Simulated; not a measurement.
# A HfS2/SnS2 heterostructure: alignment and tunnelling, part 2 of 4

Wanted: offsets, T(E) and decay with thickness for HfS2/SnS2. The lead is HfS2 1T layers and the layer set into it SnS2 1T layers, on a common net of side 3.655 Å (+0.7 % and -0.7 % against typed lattice constants near PBE's). Layer spacings come from each crystal relaxed along the normal on that net, and the joins take the mean spacing. The first steps treat the bulk crystals alone.

PBE+D3(BJ) DFT, plane waves, PAW files (the session's first sound run).

So far. Step 3 (The bulk crystal and its band edges, strain 0.0069 …): The searched edges give 0.919 eV, as on the mesh.

**4. Relaxing along the normal, strain -0.0068, crystal SnS2 1T layers**

This step: PBE+D3(BJ) DFT, plane waves, PAW files.

System of this step: SnS2. Symmetry: P-3m1, No. 164, trigonal system. Conventional cell: a = 3.655 Å, b = 3.655 Å, c = 5.900 Å, α = 90.00°, β = 90.00°, γ = 120.00°. S has 3 Sn at 2.58 Å nearest. Nearest to Sn lie 6 S at 2.58 Å. Farther neighbours and most contacts between anions are not listed.

The crystal is held to the common net and relaxed along the normal.

The input, input.yaml:

```yaml
crystal:
  lattice:
    - [3.655, 0.0, 0.0]
    - [-1.8275, 3.1653228508, 0.0]
    - [0.0, 0.0, 5.9]
  atoms:
    - { symbol: S, position: [0.3333333333, 0.6666666667, 0.0] }
    - { symbol: Sn, position: [0.0, 0.0, 0.2508474576] }
    - { symbol: S, position: [0.6666666667, 0.3333333333, 0.5016949153] }
kpoints:
  mp_grid: { grid: [8, 8, 4] }
scf:
  occupations: { method: fixed }
  max_iter: 120
hamiltonian:
  xc: pbe
  dispersion: d3bj
output: {}
relax:
  f_tol: 0.01
  max_steps: 40
  cell: { fix: [a, b, angles] }
```

Launch:

```sh
dft run input.yaml --threads 4 --pin off --max-ram 8192MiB --backend cpu --events-out ev --progress --plain --runs-dir out
```

Numbers of over 12 decimals in the logs are rounded to 6 here.

The program printed:

```text
[...]
Crystal: 3 atoms, lattice volume = 68.259 Å³
Basis set: ecut = 420 eV, 1315 PW (Γ), exchange–correlation on 50×50×80 points (8 copies of the dense FFT grid, shifted against one another)
Bands: 17, of which v1, the nominal top of the filled ones, is band 13 counted from 1 (12 counted from 0)
Symmetry: 12 space group operations
[...]
k-points: 35 of 256
[...]
SCF iter   1: F=—  HF=-7830.397459 eV  |F-HF|=—  |Δ(HF+E_count)|=         —  Δρ=1.11e-3  dr2=5.90e-4  ethr=1.77e-3  ⟨swp⟩=5.0  Hψ=2792  notcnv=0  defer=67
[...]
SCF iter   7: F=-7830.397064 eV  HF=-7830.397064 eV  |F-HF|=3.58e-8  |Δ(HF+E_count)|=   1.62e-7  Δρ=7.20e-6  dr2=3.95e-8  ethr=3.85e-10  ⟨swp⟩=3.1  Hψ=2487  notcnv=0
SCF 1 converged in 7 iterations: F = -7830.397064 eV  dr2 = 3.95e-8
[...]
relax step   1: F+E_penalty+E_count = -7830.39706369 eV  Δ(F+E_penalty+E_count) = +0.000e0 eV  max|allowed force component| = 5.872e-2 eV/Å  Δτ_max = 0.0000 Å  P = +0.403 GPa  Ω = 68.259 Å³  fix = [a, b, alpha, beta, gamma]  reactions: a +0.592, b +0.592 GPa  (7 SCF iters, dr2 threshold 1.00e-7 eV, accepted)
Crystal: 3 atoms, lattice volume = 67.620 Å³
[...]
SCF iter   5: F=-7830.397782 eV  HF=-7830.397782 eV  |F-HF|=2.31e-8  |Δ(HF+E_count)|=   8.32e-7  Δρ=6.04e-6  dr2=2.01e-8  ethr=8.29e-10  ⟨swp⟩=5.0  Hψ=2052  notcnv=0
SCF 2 converged in 5 iterations: F = -7830.397782 eV  dr2 = 2.01e-8
relax step   2: F+E_penalty+E_count = -7830.39778161 eV  Δ(F+E_penalty+E_count) = -7.179e-4 eV  max|allowed force component| = 8.453e-2 eV/Å  Δτ_max = 0.0254 Å  P = +0.005 GPa  Ω = 67.620 Å³  energy of the carried Pulay correction = +1.706e-4 eV  fix = [a, b, alpha, beta, gamma]  reactions: a +0.320, b +0.320 GPa  (5 SCF iters, dr2 threshold 2.15e-7 eV, accepted)
Crystal: 3 atoms, lattice volume = 67.581 Å³
[...]
SCF iter   4: F=-7830.398437 eV  HF=-7830.398437 eV  |F-HF|=4.37e-8  |Δ(HF+E_count)|=   4.12e-8  Δρ=1.08e-5  dr2=7.75e-8  ethr=1.15e-9  ⟨swp⟩=5.0  Hψ=2094  notcnv=0
SCF 3 converged in 4 iterations: F = -7830.398437 eV  dr2 = 7.75e-8
relax step   3: F+E_penalty+E_count = -7830.39843740 eV  Δ(F+E_penalty+E_count) = -6.558e-4 eV  max|allowed force component| = 1.291e-2 eV/Å  Δτ_max = 0.0057 Å  P = +0.294 GPa  Ω = 67.581 Å³  energy of the carried Pulay correction = +1.812e-4 eV  fix = [a, b, alpha, beta, gamma]  reactions: a +0.518, b +0.518 GPa  (4 SCF iters, dr2 threshold 3.00e-7 eV, accepted)
[...]
relax step   4: F+E_penalty+E_count = -7830.39852527 eV  Δ(F+E_penalty+E_count) = -8.787e-5 eV  max|allowed force component| = 2.348e-4 eV/Å  Δτ_max = 0.0015 Å  P = +0.382 GPa  Ω = 67.447 Å³  energy of the carried Pulay correction = +2.171e-4 eV  fix = [a, b, alpha, beta, gamma]  reactions: a +0.580, b +0.580 GPa  (4 SCF iters, dr2 threshold 5.98e-8 eV, accepted)
[...]
SCF iter   5: F=-7830.398311 eV  HF=-7830.398311 eV  |F-HF|=9.09e-13  |Δ(HF+E_count)|=  9.64e-11  Δρ=1.13e-7  dr2=1.19e-11  ethr=1.00e-12  ⟨swp⟩=6.1  Hψ=2635  notcnv=0
SCF 5 converged in 5 iterations: F = -7830.398311 eV  dr2 = 1.19e-11
relax step   5: F+E_penalty+E_count = -7830.39831075 eV  Δ(F+E_penalty+E_count) = +2.145e-4 eV  max|allowed force component| = 3.567e-4 eV/Å  Δτ_max = 0.0000 Å  P = +0.381 GPa  Ω = 67.447 Å³  fix = [a, b, alpha, beta, gamma]  reactions: a +0.580, b +0.580 GPa  stress off target by 1.61e-2 GPa on what of the cell is left free  SCF on the basis re-selected at this cell (its energy is not comparable with the rows above)  (5 SCF iters)
[...]
SCF converged after 5 iterations
Free energy (F): -7830.398311 eV
[...]
Internal energy: -7830.398311 eV  (E = F + TS)
E sigma→0 (E₀):  -7830.398311 eV
Fermi energy:    6.681517 eV
[...]
--- Forces (eV/Å), atoms counted from 1 ---
  atom   1  S      0.00000000     0.00000000    -0.00035668
  atom   2  Sn     0.00000000     0.00000000     0.00000000
  atom   3  S      0.00000000    -0.00000000     0.00035668
  max |Σ_I F_I| component: 4.63e-17 eV/Å
--- Stress (GPa, compression-positive) ---
        0.579865       0.000000       0.000000
        0.000000       0.579865      -0.000000
       -0.000000      -0.000000      -0.016125
  P = ⅓ Tr σ = 0.3812 GPa (3.812 kbar)
--- Relaxed structure (4 steps of the walk, 4 accepted, 1 SCFs on fresh bases) ---
[...]
cell:  # Å, volume = 67.4471 Å³
    - [3.655000, 0, 0]
    - [-1.827500, 3.165323, 0]
    - [0, 0, 5.829857]
  atoms:
    - { symbol: S, position: [0.333333, 0.666667, -0.0035963] }
    - { symbol: Sn, position: [0, 0, 0.250847] }
    - { symbol: S, position: [0.666667, 0.333333, 0.505291] }
```

Wall time 2.5 s (4 threads of Arm Neoverse V2, shared host); peak memory 0.38 GiB.

The steps of the relaxation:

| step | energy less that of the first step (eV) | largest force component (eV/Å) | pressure (GPa) | volume (Å³) |
| --- | --- | --- | --- | --- |
| 1 | 0.0000 | 0.0587 | 0.40 | 68.26 |
| 2 | -0.0007 | 0.0845 | 0.01 | 67.62 |
| 3 | -0.0014 | 0.0129 | 0.29 | 67.58 |
| 4 | -0.0015 | 0.0002 | 0.38 | 67.45 |
| 5* | -0.0012 | 0.0004 | 0.38 | 67.45 |

Relaxation steps marked * repeat the geometry before them on a plane-wave basis chosen anew for their cell, so energy and pressure can jump there.

Forces are held to the 12 operations that the run works with; a distortion that breaks them can't arise in this run.

| conventional cell, symmetrised | before | after | change |
| --- | --- | --- | --- |
| a (Å) | 3.655 | 3.655 | -0.0 % |
| b (Å) | 3.655 | 3.655 | -0.0 % |
| c (Å) | 5.900 | 5.830 | -1.2 % |
| volume (Å³/atom) | 22.75 | 22.48 | -1.2 % |

The atoms that moved most (Å, as changes of fractional coordinates times the final cell):

| atom | dx | dy | dz | length |
| --- | --- | --- | --- | --- |
| S3 | 0.000 | 0.000 | 0.021 | 0.021 |
| S1 | 0.000 | 0.000 | -0.021 | 0.021 |

Final coordinates:

```xyz
3
Lattice="3.6550 0.0000 0.0000 -1.8275 3.1653 0.0000 0.0000 0.0000 5.8299" Properties=species:S:1:pos:R:3 pbc="T T T"
S     0.0000    2.1102   -0.0210
Sn    0.0000    0.0000    1.4624
S     1.8275    1.0551    2.9458
```

Numbers from this step:

```yaml
free_energy: -7830.3983 eV
fermi_energy: 6.682 eV
pressure: 0.3812 GPa
```

The relaxation ends with a largest force component of 3.6e-4 eV/Å.

**5. Band edges, strain -0.0068, crystal SnS2 1T layers**

This step: PBE DFT, plane waves, PAW files.

The band edges of the next crystal.

The input, input.yaml:

```yaml
crystal:
  lattice:
    - [3.655, 0.0, 0.0]
    - [-1.8275, 3.1653228508, 0.0]
    - [0.0, 0.0, 5.8298565147]
  atoms:
    - { symbol: S, position: [0.3333333333, 0.6666666667, -0.0035963009] }
    - { symbol: Sn, position: [0.0, 0.0, 0.2508474576] }
    - { symbol: S, position: [0.6666666667, 0.3333333333, 0.5052912162] }
kpoints:
  mp_grid: { grid: [8, 8, 4] }
  band_path: { path: [VBM, CBM], npoints: 24 }
scf:
  occupations: { method: fixed }
  max_iter: 120
hamiltonian:
  xc: pbe
output:
  eigenvalues: true
checkpoint:
  write: SnS2.run
  compress: false
  write_wavefunctions: false
```

The program printed:

```text
[...]
Crystal: 3 atoms, lattice volume = 67.447 Å³
Basis set: ecut = 420 eV, 1315 PW (Γ)
Bands: 17, of which v1, the nominal top of the filled ones, is band 13 counted from 1 (12 counted from 0)
Symmetry: 12 space group operations
[...]
k-points: 35 of 256
[...]
SCF iter   1: F=—  HF=-7829.410403 eV  |F-HF|=—  |Δ(HF+E_count)|=         —  Δρ=1.11e-3  dr2=6.21e-4  ethr=1.77e-3  ⟨swp⟩=5.0  Hψ=2789  notcnv=0  defer=66
[...]
SCF iter   7: F=-7829.409862 eV  HF=-7829.409862 eV  |F-HF|=3.07e-8  |Δ(HF+E_count)|=   1.74e-7  Δρ=6.89e-6  dr2=3.48e-8  ethr=3.85e-10  ⟨swp⟩=4.1  Hψ=2972  notcnv=0
SCF 1 converged in 7 iterations: F = -7829.409862 eV  dr2 = 3.48e-8
[...]
SCF converged after 7 iterations
Free energy (F): -7829.409862 eV
[...]
Internal energy: -7829.409862 eV  (E = F + TS)
E sigma→0 (E₀):  -7829.409862 eV
Fermi energy:    6.681554 eV
[...]
--- Band table (eV; the first three rows and the last of 35) ---
  k-point 0: bands = [... 9 lower, 6.0082, 6.2518, 6.2518, 6.6816, 8.4876, 10.2763, 12.0576, 12.0576]
  k-point 1: bands = [... 9 lower, 5.9449, 5.9449, 6.3440, 6.3440, 9.2292, 10.3205, 11.9062, 11.9062]
  k-point 2: bands = [... 9 lower, 5.9029, 5.9029, 6.4154, 6.4154, 9.7238, 10.3512, 11.7652, 11.7652]
  k-point 34: bands = [... 9 lower, 2.7212, 3.4152, 6.2187, 6.3358, 9.4629, 11.8854, 12.0242, 13.4617]
```

It took 3.1 s on 4 threads; peak memory 0.34 GiB.

Numbers from this step:

```
free energy         : -7829.4099 eV
gap on the k-mesh   : 1.374 eV
gap on path         : 1.264 eV, by band count; negative where bands overlap
edge places on path : 0, 0.8051 1/A along the path
```

Electronic bands along the path, in eV, zero at the Fermi level (highest filled level under fixed occupations); v1 is the highest filled band, c1 the lowest empty one:

| point | v4 | v3 | v2 | v1 | c1 | c2 | c3 | c4 |
| --- | --- | --- | --- | --- | --- | --- | --- | --- |
| VBM | -1.34 | -0.52 | -0.43 | 0.02 | 2.45 | 4.18 | 5.06 | 5.60 |
| halfway | -2.45 | -1.86 | -0.66 | -0.30 | 2.10 | 4.84 | 6.24 | 6.78 |
| CBM | -2.40 | -2.12 | -0.84 | -0.62 | 1.28 | 4.63 | 6.10 | 6.42 |

The electronic bands as a text plot (rows in eV, shown from -7.0 to 5.6 only; labels by their first letter):

```
    5.3 |+       +++++++
    4.8 |++++++++  ++++++++++++++++++++++++++++++++++++++++++++++
    4.3 |++++++++++
    3.8 |
    3.2 |
    2.7 | +++++++++++++++++++
    2.2 |+                   ++++++++++++
    1.7 |                                +++++++++++++
    1.2 |                                             +++++++++++
    0.6 |
    0.1 |*****************
   -0.4 |********************************************************
   -0.9 |    ***********              ***************************
   -1.5 |********       *********
   -2.0 | *********************  *******************     ********
   -2.5 |        *******       **********************************
   -3.0 |               ************
   -3.6 |                           **************
   -4.1 |                                         *********
   -4.6 |                                                  ******
   -5.1 |
   -5.6 |*****************************
   -6.2 |                             ************
   -6.7 |                                         ***************
         V                                                      C
```

The searched edges give 1.26 eV, under the 1.37 eV of the mesh, which misses an edge.

**6. Transmission through the layer, stack HfS2 12 / SnS2 3, barrier thickness 5.83 Å**

This step: PBE DFT, plane waves, PAW files; ballistic transmission by layer matching, the first crystal as both leads.

System of this step: HfS2 (12) / SnS2 (3). The cell holds 15 atoms: 10 S, 4 Hf and 1 Sn. Its edges and angles: a = 3.655 Å, b = 3.655 Å, c = 28.751 Å, α = 90.0°, β = 90.0°, γ = 120.0°. Regions: 0: HfS2, 12 atoms (8 S and 4 Hf); 1: SnS2, 3 atoms (2 S and 1 Sn). The structure's axis is c.

The layer is set into the first crystal, whose middle serves as both leads. T(E) is solved over a window about the lead's gap, at the wavevectors (0, 0) and (0, 0.5).

The input, input.yaml:

```yaml
crystal:
  lattice:
    - [3.655, 0.0, 0.0]
    - [-1.8275, 3.1653228508, 0.0]
    - [0.0, 0.0, 28.7506667843]
  atoms:
    - { symbol: S, position: [0.3333333333, 0.6666666667, 0.0] }
    - { symbol: Hf, position: [0.0, 0.0, 0.0498598867] }
    - { symbol: S, position: [0.6666666667, 0.3333333333, 0.0997197734] }
    - { symbol: S, position: [0.3333333333, 0.6666666667, 0.1993067712] }
    - { symbol: Hf, position: [0.0, 0.0, 0.2491666579] }
    - { symbol: S, position: [0.6666666667, 0.3333333333, 0.2990265447] }
    - { symbol: S, position: [0.3333333333, 0.6666666667, 0.3986135425] }
    - { symbol: Hf, position: [0.0, 0.0, 0.4484734292] }
    - { symbol: S, position: [0.6666666667, 0.3333333333, 0.4983333159] }
    - { symbol: S, position: [0.3333333333, 0.6666666667, 0.5979203137] }
    - { symbol: Hf, position: [0.0, 0.0, 0.6477802004] }
    - { symbol: S, position: [0.6666666667, 0.3333333333, 0.6976400871] }
    - { symbol: S, position: [0.3333333333, 0.6666666667, 0.7972257409] }
    - { symbol: Sn, position: [0.0, 0.0, 0.8488200436] }
    - { symbol: S, position: [0.6666666667, 0.3333333333, 0.9004143462] }
kpoints:
  mp_grid: { grid: [8, 8, 1] }
scf:
  occupations: { method: fermi_dirac, width: 0.02585 }
  max_iter: 120
hamiltonian:
  xc: pbe
output:
  eigenvalues: true
  transmission:
    leads: [[4, 7]]
    kpoints: [[0.0, 0.0], [0.0, 0.5]]
    e_range: [-1.96, 2.44]
    de: 0.06
  write_potential: true
  write_density: true
  volumetric_format: npy
```

The program printed:

```text
[...]
Crystal: 15 atoms, lattice volume = 332.624 Å³
Basis set: ecut = 420 eV, 6397 PW (Γ)
Bands: 107, of which v1, the nominal top of the filled ones, is band 89 counted from 1 (88 counted from 0)
Symmetry: 12 space group operations
[...]
k-points: 10 of 64
[...]
SCF iter   1: F=—  HF=-77950.012270 eV  |F-HF|=—  |Δ(HF+E_count)|=         —  Δρ=1.46e-3  dr2=5.92e-3  ethr=1.77e-3  ⟨swp⟩=6.3  Hψ=3861  notcnv=0  defer=4
[...]
SCF iter   8: F=-77950.011366 eV  HF=-77950.011366 eV  |F-HF|=2.11e-8  |Δ(HF+E_count)|=   1.40e-7  Δρ=2.65e-6  dr2=4.02e-8  ethr=5.62e-11  ⟨swp⟩=8.7  Hψ=3675  notcnv=0
SCF 1 converged in 8 iterations: F = -77950.011366 eV  dr2 = 4.02e-8
[...]
transmission: 8 of 80 steps passed
transmission: 16 of 80 steps passed
[...]
transmission: 80 of 80 steps passed
SCF converged after 8 iterations
Free energy (F): -77950.011366 eV
[...]
Internal energy: -77950.011366 eV  (E = F + TS)
E sigma→0 (E₀):  -77950.011366 eV
Fermi energy:    9.319552 eV
[...]
--- Band table (eV; the first three rows and the last of 10) ---
  k-point 0: bands = [... 85 lower, 8.5922, 8.6309, 8.6309, 8.8877, 10.6473, 10.6473, 10.6628, 10.6628, ... 14 higher]
  k-point 1: bands = [... 85 lower, 8.3391, 8.3498, 8.4898, 8.8397, 10.6235, 10.6454, 10.6734, 10.6936, ... 14 higher]
  k-point 2: bands = [... 85 lower, 8.0797, 8.2404, 8.3389, 8.4530, 10.2979, 10.3136, 10.3347, 10.3576, ... 14 higher]
  k-point 9: bands = [... 85 lower, 7.1524, 7.2205, 7.7242, 7.8121, 10.8813, 11.1653, 11.1816, 11.1995, ... 14 higher]
--- Transmission ---
  basis      : 97 plane waves across, 40 finite elements along
  points     : 2, as listed
  energies   : 74 from -1.960000 to 2.420000 eV about the Fermi level, 0.060000 eV apart; the leads are filled to 0.000000 eV, and channels, transmission and decay are at 0.020000 eV
  crystal 0  : S2Hf1, at the sites [4, 7], period 5.7302 Å, over 26.74 Å; its Hamiltonian steps by up to 1.8 meV
    offset         : up to 0.0000 Å between an atom of the period and one for which it stands
    channels       : 0.000000e0 a spin
    conductance    : none, the energies end too early or step too widely for 300 K: set another output.transmission.e_range or a lower de, or, where they end at an eighth of basis.ecutwfc, a higher one
    slowest decay  : 0.1438 /Å at (0.0000, 0.0000)
  junction   : crystal 0 to crystal 0, 10.03 to 33.05 Å
    transmission   : 0.000000e0 a spin
[...]
```

Elapsed: 11 s, on 4 threads; peak memory 1.1 GiB.

This step gave:

```yaml
free_energy: -77950.0114 eV
fermi_energy: 9.320 eV
potential_step_in_the_lower_lead: 1.8 meV
slowest_decay_in_the_lead_at_its_filling_level: 0.1438 Å⁻¹
```

One spin. The transmission, mean over the listed wavevectors by energy, zero at the Fermi level:

| energy (eV) | transmission, mean over the listed wavevectors |
| --- | --- |
| -1.96 | 0.866 |
| -1.78 | 0.944 |
| -1.66 | 0.905 |
| -1.48 | 0.942 |
| -1.36 | 0.983 |
| -1.18 | 0.480 |
| -1.06 | 0.476 |
| -0.88 | 0.464 |
| -0.76 | 0.478 |
| -0.58 | 0.396 |
| -0.46 | 0.290 |
| -0.28 | 0 |
| -0.16 | 0 |
| 0.02 | 0 |
| 0.14 | 0 |
| 0.32 | 0 |
| 0.44 | 0 |
| 0.62 | 0.437 |
| 0.74 | 0 |
| 0.92 | 0 |
| 1.04 | 0 |
| 1.22 | 0 |
| 1.34 | 1.3e-5 |
| 1.52 | 0 |
| 1.64 | 0 |
| 1.82 | 0 |
| 1.94 | 0 |
| 2.12 | 0.173 |
| 2.24 | 0.487 |
| 2.42 | 0 |

Lower lead, k parallel (0, 0); values up to 1.5 1/Å, a degenerate pair printed once or twice; energies at which all values exceed this have no row. The Im kz of the slowest decaying states by energy, zero at the Fermi level:

| energy (eV) | decay 1 (Å⁻¹) | decay 2 (Å⁻¹) | decay 3 (Å⁻¹) | decay 4 (Å⁻¹) |
| --- | --- | --- | --- | --- |
| -1.96 | 0.568 | 1.09 | 1.23 | - |
| -1.78 | 0.546 | 1.07 | 1.22 | - |
| -1.60 | 0.516 | 1.05 | 1.20 | - |
| -1.42 | 0.475 | 1.03 | 1.19 | - |
| -1.24 | 0.419 | 1.01 | 1.17 | - |
| -1.06 | 0.333 | 0.985 | 1.16 | - |
| -0.88 | 0.139 | 0.962 | 1.14 | - |
| -0.76 | 0.946 | 1.13 | - | - |
| -0.58 | 0.228 | 0.921 | 1.11 | - |
| -0.40 | 0.351 | 0.895 | 1.09 | - |
| -0.22 | 0.093 | 0.416 | 0.867 | 1.07 |
| -0.04 | 0.134 | 0.458 | 0.837 | 1.05 |
| 0.02 | 0.144 | 0.469 | 0.826 | 1.05 |
| 0.14 | 0.161 | 0.487 | 0.804 | 1.03 |
| 0.32 | 0.181 | 0.508 | 0.767 | 1.01 |
| 0.50 | 0.197 | 0.523 | 0.726 | 0.994 |
| 0.68 | 0.208 | 0.533 | 0.677 | 0.972 |
| 0.86 | 0.216 | 0.539 | 0.615 | 0.949 |
| 1.04 | 0.221 | 0.530 | 0.540 | 0.924 |
| 1.22 | 0.222 | 0.375 | 0.535 | 0.898 |
| 1.34 | 0.221 | 0.526 | 0.880 | - |
| 1.52 | 0.214 | 0.469 | 0.850 | - |
| 1.70 | 0.199 | 0.527 | 0.817 | - |
| 1.88 | 0.165 | 0.556 | 0.777 | - |
| 2.06 | 0.0166 | 0.573 | 0.727 | - |
| 2.24 | 0.483 | 0.583 | 0.787 | - |
| 2.42 | 0.373 | 0.589 | 0.831 | - |

Lower lead, k parallel (0, 0.5); values up to 1.5 1/Å, a degenerate pair printed once or twice; energies at which all values exceed this have no row. Table of Im kz of the slowest decaying states by energy, zero at the Fermi level:

| energy (eV) | decay 1 (Å⁻¹) | decay 2 (Å⁻¹) | decay 3 (Å⁻¹) | decay 4 (Å⁻¹) |
| --- | --- | --- | --- | --- |
| -1.96 | 0.548 | 0.712 | - | - |
| -1.78 | 0.562 | 0.705 | - | - |
| -1.60 | 0.143 | 0.572 | 0.696 | - |
| -1.42 | 0.283 | 0.578 | 0.686 | - |
| -1.24 | 0.103 | 0.358 | 0.581 | 0.674 |
| -1.06 | 0.167 | 0.410 | 0.582 | 0.660 |
| -0.88 | 0.206 | 0.450 | 0.582 | 0.645 |
| -0.76 | 0.226 | 0.471 | 0.580 | 0.634 |
| -0.58 | 0.248 | 0.498 | 0.577 | 0.615 |
| -0.40 | 0.264 | 0.521 | 0.572 | 0.594 |
| -0.22 | 0.273 | 0.539 | 0.566 | 0.570 |
| -0.04 | 0.275 | 0.542 | 0.553 | 0.559 |
| 0.02 | 0.273 | 0.531 | 0.556 | 0.558 |
| 0.14 | 0.266 | 0.507 | 0.551 | 0.565 |
| 0.32 | 0.237 | 0.462 | 0.542 | 0.575 |
| 0.50 | 0.140 | 0.390 | 0.533 | 0.582 |
| 0.68 | 0.216 | 0.524 | 0.588 | 1.47 |
| 0.86 | 0.342 | 0.516 | 0.591 | 1.45 |
| 1.04 | 0.390 | 0.508 | 0.593 | 1.43 |
| 1.22 | 0.418 | 0.502 | 0.594 | 1.40 |
| 1.34 | 0.432 | 0.498 | 0.593 | 1.38 |
| 1.52 | 0.446 | 0.493 | 0.591 | 1.36 |
| 1.70 | 0.455 | 0.489 | 0.587 | 1.33 |
| 1.88 | 0.461 | 0.485 | 0.582 | 1.30 |
| 2.06 | 0.464 | 0.481 | 0.575 | 1.27 |
| 2.24 | 0.464 | 0.478 | 0.566 | 1.23 |
| 2.42 | 0.462 | 0.474 | 0.556 | 1.19 |

At the listed wavevectors the lead's channels close after -0.40 eV and open again at +0.56 eV (grid energies). At +0.76 eV, 0.2 eV over the upper of these grid energies, the mean transmission is 0, and at -0.60 eV it is 0.40. In the worse lead the potential repeats within 1.8 meV, which the program lets pass.

(Part 2 of 4 ends here.)

[Logs are printed without paths, hosts, clocks, repeated set-up lines and the standing remarks that a program may print on its own settings, such as how far it seeks lower states.]

[Hosts, paths, dates, database ids (printed as entryN), source tags and the programs' standing remarks are cut or masked in the printed files.]
